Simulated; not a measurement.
**Simulated STM of V(100)-c(2x2)-Mn surface alloy**

Wanted: filled- and empty-state images of V(100)-c(2x2)-Mn surface alloy.

Program: an electronic-structure code. Level of theory: plane-wave DFT, PBEsol, built-in PAW, in the first sound run; inputs show where later runs differ. Results are calculated unless marked as measured.

Report form: the programs' logs are mostly left out.

## Step 1: The structure

The cell holds 10 atoms: 9 V and 1 Mn. Its edges and angles: a = 4.271 Å, b = 4.271 Å, c = 23.340 Å, α = 90.0°, β = 90.0°, γ = 90.0°. Vacuum lies along c.

Structure file:

```cif
data_structure
_symmetry_space_group_name_H-M 'P 1'
_symmetry_Int_Tables_number 1
_cell_length_a 4.2709
_cell_length_b 4.2709
_cell_length_c 23.3400
_cell_angle_alpha 90.000
_cell_angle_beta 90.000
_cell_angle_gamma 90.000
_cell_volume 425.74
loop_
_atom_site_label
_atom_site_type_symbol
_atom_site_fract_x
_atom_site_fract_y
_atom_site_fract_z
_atom_site_occupancy
V1 V 0.00000 0.00000 0.36418 1
V2 V 0.50000 0.50000 0.36418 1
V3 V 0.00000 0.50000 0.42888 1
V4 V 0.50000 0.00000 0.42888 1
V5 V 0.00000 0.00000 0.49357 1
V6 V 0.50000 0.50000 0.49357 1
V7 V 0.00000 0.50000 0.55827 1
V8 V 0.50000 0.00000 0.55827 1
V9 V 0.00000 0.00000 0.62296 1
Mn10 Mn 0.50000 0.50000 0.63582 1
```

## Step 2: Relaxation

The structure is relaxed first, because levels and dipoles at a surface follow the positions of the outer atoms.

input.yaml

```yaml
crystal:
  lattice:
    - [4.2709249584, 0.0, 0.0]
    - [0.0, 4.2709249584, 0.0]
    - [0.0, 0.0, 23.34]
  atoms:
    - { symbol: V, position: [0.0, 0.0, 0.3641816624] }
    - { symbol: V, position: [0.5, 0.5, 0.3641816624] }
    - { symbol: V, position: [0.0, 0.5, 0.4288774636] }
    - { symbol: V, position: [0.5, 0.0, 0.4288774636] }
    - { symbol: V, position: [0.0, 0.0, 0.4935732648] }
    - { symbol: V, position: [0.5, 0.5, 0.4935732648] }
    - { symbol: V, position: [0.0, 0.5, 0.558269066] }
    - { symbol: V, position: [0.5, 0.0, 0.558269066] }
    - { symbol: V, position: [0.0, 0.0, 0.6229648672] }
    - { symbol: Mn, position: [0.5, 0.5, 0.6358183376], spin: 3.5 }
magnetization:
  spin_polarized: true
kpoints:
  mp_grid: { grid: [7, 7, 1] }
hamiltonian:
  xc: pbesol
scf:
  occupations: { method: fermi_dirac, width: 0.1 }
  convergence: { dr2_threshold: 1.0e-08 }
efield:
  axis: 3
  dipole_correction: true
  ramp_position: 0.97
  ramp_width: 0.06
relax:
  f_tol: 0.015
  max_steps: 90
  constraints: [{ sites: [0, 1, 2, 3] }]
output:
  write_potential: true
  write_density: true
  volumetric_format: npy
```

On the command line:

```
dft run input.yaml --threads 4 --pin off --max-ram 6144MiB --backend cpu --events-out ev --progress --plain --runs-dir out
```

The job ended after 77 s (4 threads of AMD EPYC 9R45 (Zen 5), shared host; peak memory 1.4 GiB; 4.8 min of CPU time).

Step by step:

| step | energy less that of the first step (eV) | largest force component (eV/Å) |
| --- | --- | --- |
| 1 | 0.0000 | 1.7077 |
| 2 | -0.4151 | 1.3965 |
| 3 | -0.6996 | 1.0233 |
| 4 | -0.8780 | 0.4783 |
| 5 | -0.9507 | 0.1382 |
| 6 | -0.9534 | 0.0302 |
| 7 | -0.9535 | 0.0165 |
| 8 | -0.9535 | 0.0005 |

The run keeps the 8 symmetry operations that it works with, so distortions that break them were not tested.

The atoms that moved most (Å):

| atom | dx | dy | dz | length |
| --- | --- | --- | --- | --- |
| Mn10 | 0.000 | 0.000 | -0.768 | 0.768 |
| V9 | 0.000 | 0.000 | -0.377 | 0.377 |
| V6 | 0.000 | 0.000 | -0.141 | 0.141 |
| V7 | 0.000 | 0.000 | -0.102 | 0.102 |
| V8 | 0.000 | 0.000 | -0.102 | 0.102 |
| V5 | 0.000 | 0.000 | -0.075 | 0.075 |

Numbers from this step:

```
energy at zero smearing        : -29829.9132 eV
total moment                   : 1.908 μB
work function, upper face      : 3.843 eV
work function, lower face      : 3.896 eV
dipole along the normal        : 0.005331 e·Å
step between the vacuum levels : -0.05289 eV
```

Site moment by atom:

| atom | site moment (μB) |
| --- | --- |
| V1 | 1.29 |
| V2 | -1.31 |
| V3 | 0.00 |
| V4 | 0.00 |
| V5 | -0.26 |
| V6 | 0.26 |
| V7 | -0.42 |
| V8 | -0.42 |
| V9 | 0.62 |
| Mn10 | 2.08 |

The relaxation took 8 steps and lowered the energy by 0.95 eV; the largest force on the free atoms ends at 4.7e-4 eV/Å.

The work function of the upper face is 3.84 eV.

## Step 3: Band densities for the images

This step: plane-wave DFT, PBEsol, built-in PAW; Tersoff-Hamann images.

In the Tersoff-Hamann model the current follows the density of the states between the Fermi level and the bias, at the tip's place. That density is a faint tail, so the mesh is dense, empty bands are added and converged tightly, and narrow windows give the spectrum.

input.yaml

```yaml
crystal:
  lattice:
    - [4.2709249584, 0.0, 0.0]
    - [0.0, 4.2709249584, 0.0]
    - [0.0, 0.0, 23.34]
  atoms:
    - { symbol: V, position: [0.0, 0.0, 0.3641816624] }
    - { symbol: V, position: [0.5, 0.5, 0.3641816624] }
    - { symbol: V, position: [0.0, 0.5, 0.4288774636] }
    - { symbol: V, position: [0.5, 0.0, 0.4288774636] }
    - { symbol: V, position: [0.0, 0.0, 0.490354668] }
    - { symbol: V, position: [0.5, 0.5, 0.4875377102] }
    - { symbol: V, position: [0.0, 0.5, 0.5538925559] }
    - { symbol: V, position: [0.5, 0.0, 0.5538925559] }
    - { symbol: V, position: [0.0, 0.0, 0.6068258504] }
    - { symbol: Mn, position: [0.5, 0.5, 0.6029123305], spin: 3.5 }
magnetization:
  spin_polarized: true
kpoints:
  mp_grid: { grid: [14, 14, 1] }
hamiltonian:
  xc: pbesol
scf:
  occupations: { method: fermi_dirac, width: 0.05 }
  convergence: { dr2_threshold: 1.0e-09 }
  n_extra_bands: 22
efield:
  axis: 3
  dipole_correction: true
  ramp_position: 0.97
  ramp_width: 0.06
output:
  band_densities:
    - { e_range: [-0.2, 0] }
    - { e_range: [-0.7, 0] }
    - { e_range: [-1.5, 0] }
    - { e_range: [0, 0.2] }
    - { e_range: [0, 0.7] }
    - { e_range: [0, 1.5] }
    - { e_range: [-2.0, -1.8] }
    - { e_range: [-1.8, -1.6] }
    - { e_range: [-1.6, -1.4] }
    - { e_range: [-1.4, -1.2] }
    - { e_range: [-1.2, -1.0] }
    - { e_range: [-1.0, -0.8] }
    - { e_range: [-0.8, -0.6] }
    - { e_range: [-0.6, -0.4] }
    - { e_range: [-0.4, -0.2] }
    - { e_range: [0.2, 0.4] }
    - { e_range: [0.4, 0.6] }
    - { e_range: [0.6, 0.8] }
    - { e_range: [0.8, 1.0] }
    - { e_range: [1.0, 1.2] }
    - { e_range: [1.2, 1.4] }
    - { e_range: [1.4, 1.6] }
    - { e_range: [1.6, 1.8] }
    - { e_range: [1.8, 2.0] }
  band_residual_tolerance: 0.0001
  dos: { projected: true, e_range: [-5, 4] }
  write_potential: true
  write_density: true
  volumetric_format: npy
```

It took 86 s on 4 threads; peak memory 3.1 GiB; 5.6 min of CPU time.

Numbers from this step:

- energy at zero smearing: -29829.9194 eV
- total moment: 1.837 μB
- work function, upper face: 3.832 eV
- work function, lower face: 3.925 eV
- dipole along the normal: 0.009360 e·Å
- decay constant at -0.2 V: 1.038 Å⁻¹
- decay constant at -0.7 V: 1.093 Å⁻¹
- decay constant at -1.5 V: 1.108 Å⁻¹
- decay constant at +0.2 V: 0.9812 Å⁻¹
- decay constant at +0.7 V: 0.9578 Å⁻¹
- decay constant at +1.5 V: 0.9215 Å⁻¹
- step between the vacuum levels: -0.09284 eV

Tip height over the top atom over a1 and a2. Constant current at the density 2.641e-04 e/Å^3, sample bias +0.2 V.

Values in Å, 12 rows by 16 columns, each cell a mean:
```
2.32 2.34 2.36 2.39 2.41 2.43 2.44 2.44 2.44 2.44 2.43 2.42 2.41 2.38 2.35 2.33
2.36 2.37 2.39 2.42 2.44 2.46 2.48 2.49 2.49 2.48 2.47 2.45 2.43 2.41 2.38 2.36
2.39 2.41 2.43 2.46 2.49 2.52 2.54 2.55 2.56 2.55 2.53 2.51 2.48 2.45 2.42 2.40
2.42 2.43 2.46 2.49 2.53 2.57 2.60 2.62 2.62 2.61 2.59 2.56 2.52 2.48 2.44 2.42
2.43 2.44 2.48 2.52 2.57 2.61 2.65 2.67 2.67 2.66 2.63 2.60 2.55 2.50 2.46 2.43
2.43 2.45 2.49 2.54 2.59 2.63 2.67 2.69 2.70 2.68 2.65 2.61 2.56 2.51 2.47 2.44
2.43 2.45 2.48 2.53 2.58 2.63 2.66 2.69 2.69 2.68 2.65 2.61 2.56 2.51 2.46 2.44
2.42 2.44 2.47 2.51 2.56 2.60 2.63 2.65 2.66 2.64 2.62 2.58 2.54 2.49 2.45 2.43
2.41 2.42 2.45 2.48 2.52 2.55 2.58 2.59 2.60 2.59 2.57 2.54 2.50 2.46 2.43 2.41
2.38 2.39 2.42 2.44 2.47 2.50 2.51 2.53 2.53 2.52 2.51 2.49 2.46 2.43 2.40 2.39
2.34 2.35 2.38 2.41 2.43 2.45 2.46 2.46 2.47 2.46 2.45 2.44 2.42 2.39 2.37 2.34
2.31 2.33 2.36 2.39 2.41 2.42 2.43 2.43 2.43 2.43 2.43 2.42 2.40 2.37 2.34 2.32
```
Columns: a1 from 0 to 0.967; rows upwards: a2 from 0 to 0.967.

Tip height over the top atom over a1 and a2. Constant current at the density 1.766e-05 e/Å^3, sample bias +0.2 V, tip polarisation 0.4 along the up spin.

Ten even steps from '0' (3.91 Å) to '9' (4.10 Å), each cell a mean:
```
000001112233333333333221110000
000011122333344444333322111000
000111223334444444443332211100
111122233445555555554433222111
111223344555666666655544332211
222233445566677777666554433222
223334456677788888777665443332
333344556778888888887765544333
333445567788999999988776554433
333445667788999999988776654433
334445667889999999998876654443
334445667788999999988776654443
333445567788999999988776554433
333344566778889998887766544333
223334456677788888777665443332
222233445666777777766654433222
112223344556666666665544332221
111122334445555555554443322111
001112223344445554444332221110
000011122333444444433322111000
000001112233333333333221110000
000001112223333333332221110000
```
Columns: a1 from 0 to 0.967; rows upwards: a2 from 0 to 0.967.

Tip height over the top atom over a1 and a2. Constant current at the density 3.353e-04 e/Å^3, sample bias +1.5 V.

Ten even steps from '_' (3.97 Å) to '@' (4.08 Å), each cell a mean:
```
@@@@@@@@%%##**++==----::..__________..::----==++**##%%@@@@@@
@@@@@@%%####**++==--::::..__________..::::--==++**####%%@@@@
%%%%%%####**++++==--::....__________....::--==++++**####%%%%
######****++++==--::::....__________....::::--==++++****####
******++++====----::....______________....::----====++++****
++========----::::......______________......::::----========
----------::::::......__________________......::::::--------
::::::::::........__________________________........::::::::
............______________________________________..........
____________________________________________________________
____________________________________________________________
____________________________________________________________
..........__________________________________________........
::::::..........______________________________..........::::
--------::::::......______________________......::::::------
========------::::....__________________....::::------======
++++++++++====--::::....______________....::::--====++++++++
####******++====--::::....__________....::::--====++******##
%%%%######**++====--::....__________....::--====++**######%%
@@@@%%%%####**++==--::::..__________..::::--==++**####%%%%@@
@@@@@@%%%%##**++==----::..__________..::----==++**##%%%%@@@@
@@@@@@@@%%##**++====--::....______....::--====++**##%%@@@@@@
```
Columns: a1 from 0 to 0.967; rows upwards: a2 from 0 to 0.967.

Tip height over the top atom over a1 and a2. Constant current at the density 6.265e-05 e/Å^3, sample bias -1.5 V.

Ten even steps from '_' (3.976 Å) to '@' (4.017 Å), each cell a mean:
```
______....::--==++**##%%@@@@@@@@@@@@@@%%##**++==--::....____
______..::::--==++**##%%%%@@@@@@@@@@%%%%##**++==--::::..____
......::::--==++++**####%%%%%%@@%%%%%%####**++++==--::::....
::--------====++++****######%%%%%%######****++++====--------
============++++++********##########********++++++==========
++++++++++++++++++++**********************++++++++++++++++++
######**********++++++++++++++++++++++++++++++**********####
%%%%%%######******++++==================++++******######%%%%
@@@@@@%%%%####****++======----------======++****####%%%%@@@@
@@@@@@@@%%%%##****++====--------------====++****##%%%%@@@@@@
@@@@@@@@%%%%##****++====------::------====++****##%%%%@@@@@@
@@@@@@@@%%%%##****++====--------------====++****##%%%%@@@@@@
@@@@@@%%%%####****++======----------======++****####%%%%@@@@
%%%%%%%%######****++++==================++++****######%%%%%%
##########********++++++++++======++++++++++********########
**************++++++++++++++++++++++++++++++++++************
========++++++++++**************************++++++++++======
----------====++++****##################****++++====--------
..::::::----==++++**####%%%%%%%%%%%%%%####**++++==----::::::
____....::----==++**##%%%%@@@@@@@@@@%%%%##**++==----::....__
______....::--==++**##%%@@@@@@@@@@@@@@%%##**++==--::....____
________..::--==++**##%%@@@@@@@@@@@@@@%%##**++==--::..______
```
Columns: a1 from 0 to 0.967; rows upwards: a2 from 0 to 0.967.

Density over a1 and a2. Constant height 4 Å over the top atom, sample bias -0.2 V, tip polarisation 0.4 along the up spin.

Ten even steps from '0' (1.06 × 1e-5 e/Å³) to '9' (1.24 × 1e-5 e/Å³), each cell a mean:
```
000112345678999999987654321100
001123456778999999987765432110
112233456788999999988765433221
333344566788999999988766544333
444455667788999999988776655444
556666777888899999888877766665
777777888888899999888888877777
888888888888888888888888888888
999999999888888888888899999999
999999999988888888888999999999
999999999988888888888999999999
999999999988888888888999999999
999999999988888888888999999999
888888888888888888888888888888
777777888888899999888888877777
666667778888899999888887776666
445556677888999999988877665554
333345567788999999988776554333
222234556788999999988765543222
011123456778999999987765432111
000112345678999999987654321100
000112345678999999987654321100
```
Columns: a1 from 0 to 0.967; rows upwards: a2 from 0 to 0.967.

The local density of states 4 A over the top atom by energy, zero at the Fermi level; values in e/(Å³ eV):

| energy (eV) | mean over the cell | over Mn (atom 10) | over V (atom 9) |
| --- | --- | --- | --- |
| -1.90 | 1.1e-5 | 9.0e-6 | 1.2e-5 |
| -1.70 | 8.4e-6 | 1.1e-5 | 6.1e-6 |
| -1.50 | 1.2e-5 | 1.5e-5 | 7.5e-6 |
| -1.30 | 1.3e-5 | 1.5e-5 | 8.1e-6 |
| -1.10 | 2.1e-5 | 2.0e-5 | 1.9e-5 |
| -0.90 | 4.2e-5 | 4.1e-5 | 4.0e-5 |
| -0.70 | 6.9e-5 | 6.6e-5 | 7.2e-5 |
| -0.50 | 5.7e-5 | 5.3e-5 | 5.6e-5 |
| -0.30 | 4.9e-5 | 4.7e-5 | 4.6e-5 |
| -0.10 | 5.6e-5 | 5.4e-5 | 5.2e-5 |
| 0.10 | 7.5e-5 | 8.9e-5 | 6.5e-5 |
| 0.30 | 1.4e-4 | 1.8e-4 | 8.9e-5 |
| 0.50 | 3.1e-4 | 3.4e-4 | 2.9e-4 |
| 0.70 | 2.2e-4 | 2.4e-4 | 2.2e-4 |
| 0.90 | 2.4e-4 | 2.1e-4 | 3.0e-4 |
| 1.10 | 2.4e-4 | 2.1e-4 | 3.0e-4 |
| 1.30 | 3.1e-4 | 1.8e-4 | 5.0e-4 |
| 1.50 | 2.3e-4 | 2.2e-4 | 2.8e-4 |
| 1.70 | 2.2e-4 | 1.5e-4 | 3.5e-4 |
| 1.90 | 3.6e-4 | 2.9e-4 | 5.3e-4 |

Table of spin polarisation of the vacuum states at 4 A by energy, zero at the Fermi level:

| energy (eV) | mean over the cell | over Mn (atom 10) | over V (atom 9) |
| --- | --- | --- | --- |
| -1.90 | 0.292 | 0.397 | 0.204 |
| -1.70 | 0.530 | 0.696 | 0.481 |
| -1.50 | 0.624 | 0.789 | 0.640 |
| -1.30 | 0.599 | 0.848 | 0.452 |
| -1.10 | 0.747 | 0.826 | 0.768 |
| -0.90 | 0.641 | 0.685 | 0.690 |
| -0.70 | 0.725 | 0.732 | 0.780 |
| -0.50 | 0.0631 | 0.163 | 0.0819 |
| -0.30 | -0.310 | -0.112 | -0.512 |
| -0.10 | 0.161 | 0.333 | 0.0618 |
| 0.10 | 0.427 | 0.553 | 0.364 |
| 0.30 | 0.160 | 0.396 | -0.247 |
| 0.50 | -0.558 | -0.433 | -0.683 |
| 0.70 | -0.124 | -0.0325 | -0.147 |
| 0.90 | 0.273 | 0.133 | 0.425 |
| 1.10 | 0.294 | -0.0191 | 0.553 |
| 1.30 | 0.0958 | -0.371 | 0.284 |
| 1.50 | -0.615 | -0.800 | -0.506 |
| 1.70 | -0.555 | -0.713 | -0.449 |
| 1.90 | -0.482 | -0.614 | -0.350 |

States from 0 to 0.7 eV. The planar mean of the window's density by height over the top atom:

| height over the top atom (Å) | planar mean of the window's density (e/Å³) |
| --- | --- |
| 1.50 | 0.0105 |
| 1.75 | 0.00710 |
| 2.00 | 0.00471 |
| 2.25 | 0.00307 |
| 2.50 | 0.00197 |
| 2.75 | 0.00125 |
| 3.00 | 7.9e-4 |
| 3.25 | 5.0e-4 |
| 3.50 | 3.1e-4 |
| 3.75 | 1.9e-4 |
| 4.00 | 1.2e-4 |
| 4.25 | 7.5e-5 |
| 4.50 | 4.6e-5 |
| 4.75 | 2.8e-5 |
| 5.00 | 1.7e-5 |
| 5.25 | 1.0e-5 |
| 5.50 | 6.4e-6 |
| 5.75 | 3.9e-6 |
| 6.00 | 2.4e-6 |
| 6.25 | 1.4e-6 |
| 6.50 | 8.7e-7 |
| 6.75 | 5.3e-7 |
| 7.00 | 3.2e-7 |
| 7.25 | 2.0e-7 |

Projected DOS per atom over height of the atomic layer and energy from the Fermi level. Layers: V2 V2 V2 V2 MnV from below.

Ten even steps from '_' (0.10 states/eV) to '@' (3.10 states/eV), each cell a mean:
```
++**####--
**++++====
++::::::==
++::::::==
%%::::::**
@@==--::**
--::::::--
==----::==
**======##
**++++==**
**++++++==
++==::----
::==::==**
--==----**
--==----==
..--==--==
__..::::::
______..__
__________
__________
__________
__________
```
Columns: height of the atomic layer (Å) from 8.5 to 14.1 (not evenly spaced); rows upwards: energy from the Fermi level (eV) from -4.97 to 2.17.

Site moment by atom:

| atom | site moment (μB) |
| --- | --- |
| V1 | 1.33 |
| V2 | -1.34 |
| V3 | 0.00 |
| V4 | 0.00 |
| V5 | -0.30 |
| V6 | 0.27 |
| V7 | -0.43 |
| V8 | -0.43 |
| V9 | 0.61 |
| Mn10 | 2.08 |

Spin density in the ca plane at fractional y = 0.500, with atoms of V and Mn within 0.2 Å of it.

Values in e/Å³, 6 rows by 16 columns, each cell a mean:
```
 0.0  0.0  0.0  0.0  0.0  0.0  0.0 -0.2 -0.1  0.0  0.0  0.0  0.0  0.0  0.0  0.0
 0.0  0.0  0.0 -0.1  0.0  0.0  0.0  0.0  0.1  0.1  0.0  0.0  0.0  0.0  0.0  0.0
 0.0  0.0 -0.3 -0.8  0.0  0.1  0.1  0.0  1.6  0.6  0.0  0.0  0.0  0.0  0.0  0.0
 0.0  0.0 -0.2 -0.5  0.0  0.1  0.1  0.0  1.0  0.4  0.0  0.0  0.0  0.0  0.0  0.0
 0.0  0.0  0.0 -0.1  0.0  0.0  0.0 -0.1  0.0  0.0  0.0  0.0  0.0  0.0  0.0  0.0
 0.0  0.0  0.0  0.0  0.0  0.0  0.0 -0.3 -0.1  0.0  0.0  0.0  0.0  0.0  0.0  0.0
```
Columns run along c (16.0 Å, from fractional 0.24 to 0.92 of the cell), rows up along a (4.3 Å). Atoms in or near the plane, at fractional coordinates: V at (0.36, 0.50), V at (0.43, 0.00), V at (0.49, 0.50), V at (0.55, 0.00), Mn at (0.60, 0.50).

(Part 1 of 2 ends here.)

[Logs are printed without paths, hosts, clocks, repeated set-up lines and the standing remarks that a program may print on its own settings, such as how far it seeks lower states.]

[Hosts, paths, dates, database ids (printed as entryN), source tags and the programs' standing remarks are cut or masked in the printed files.]
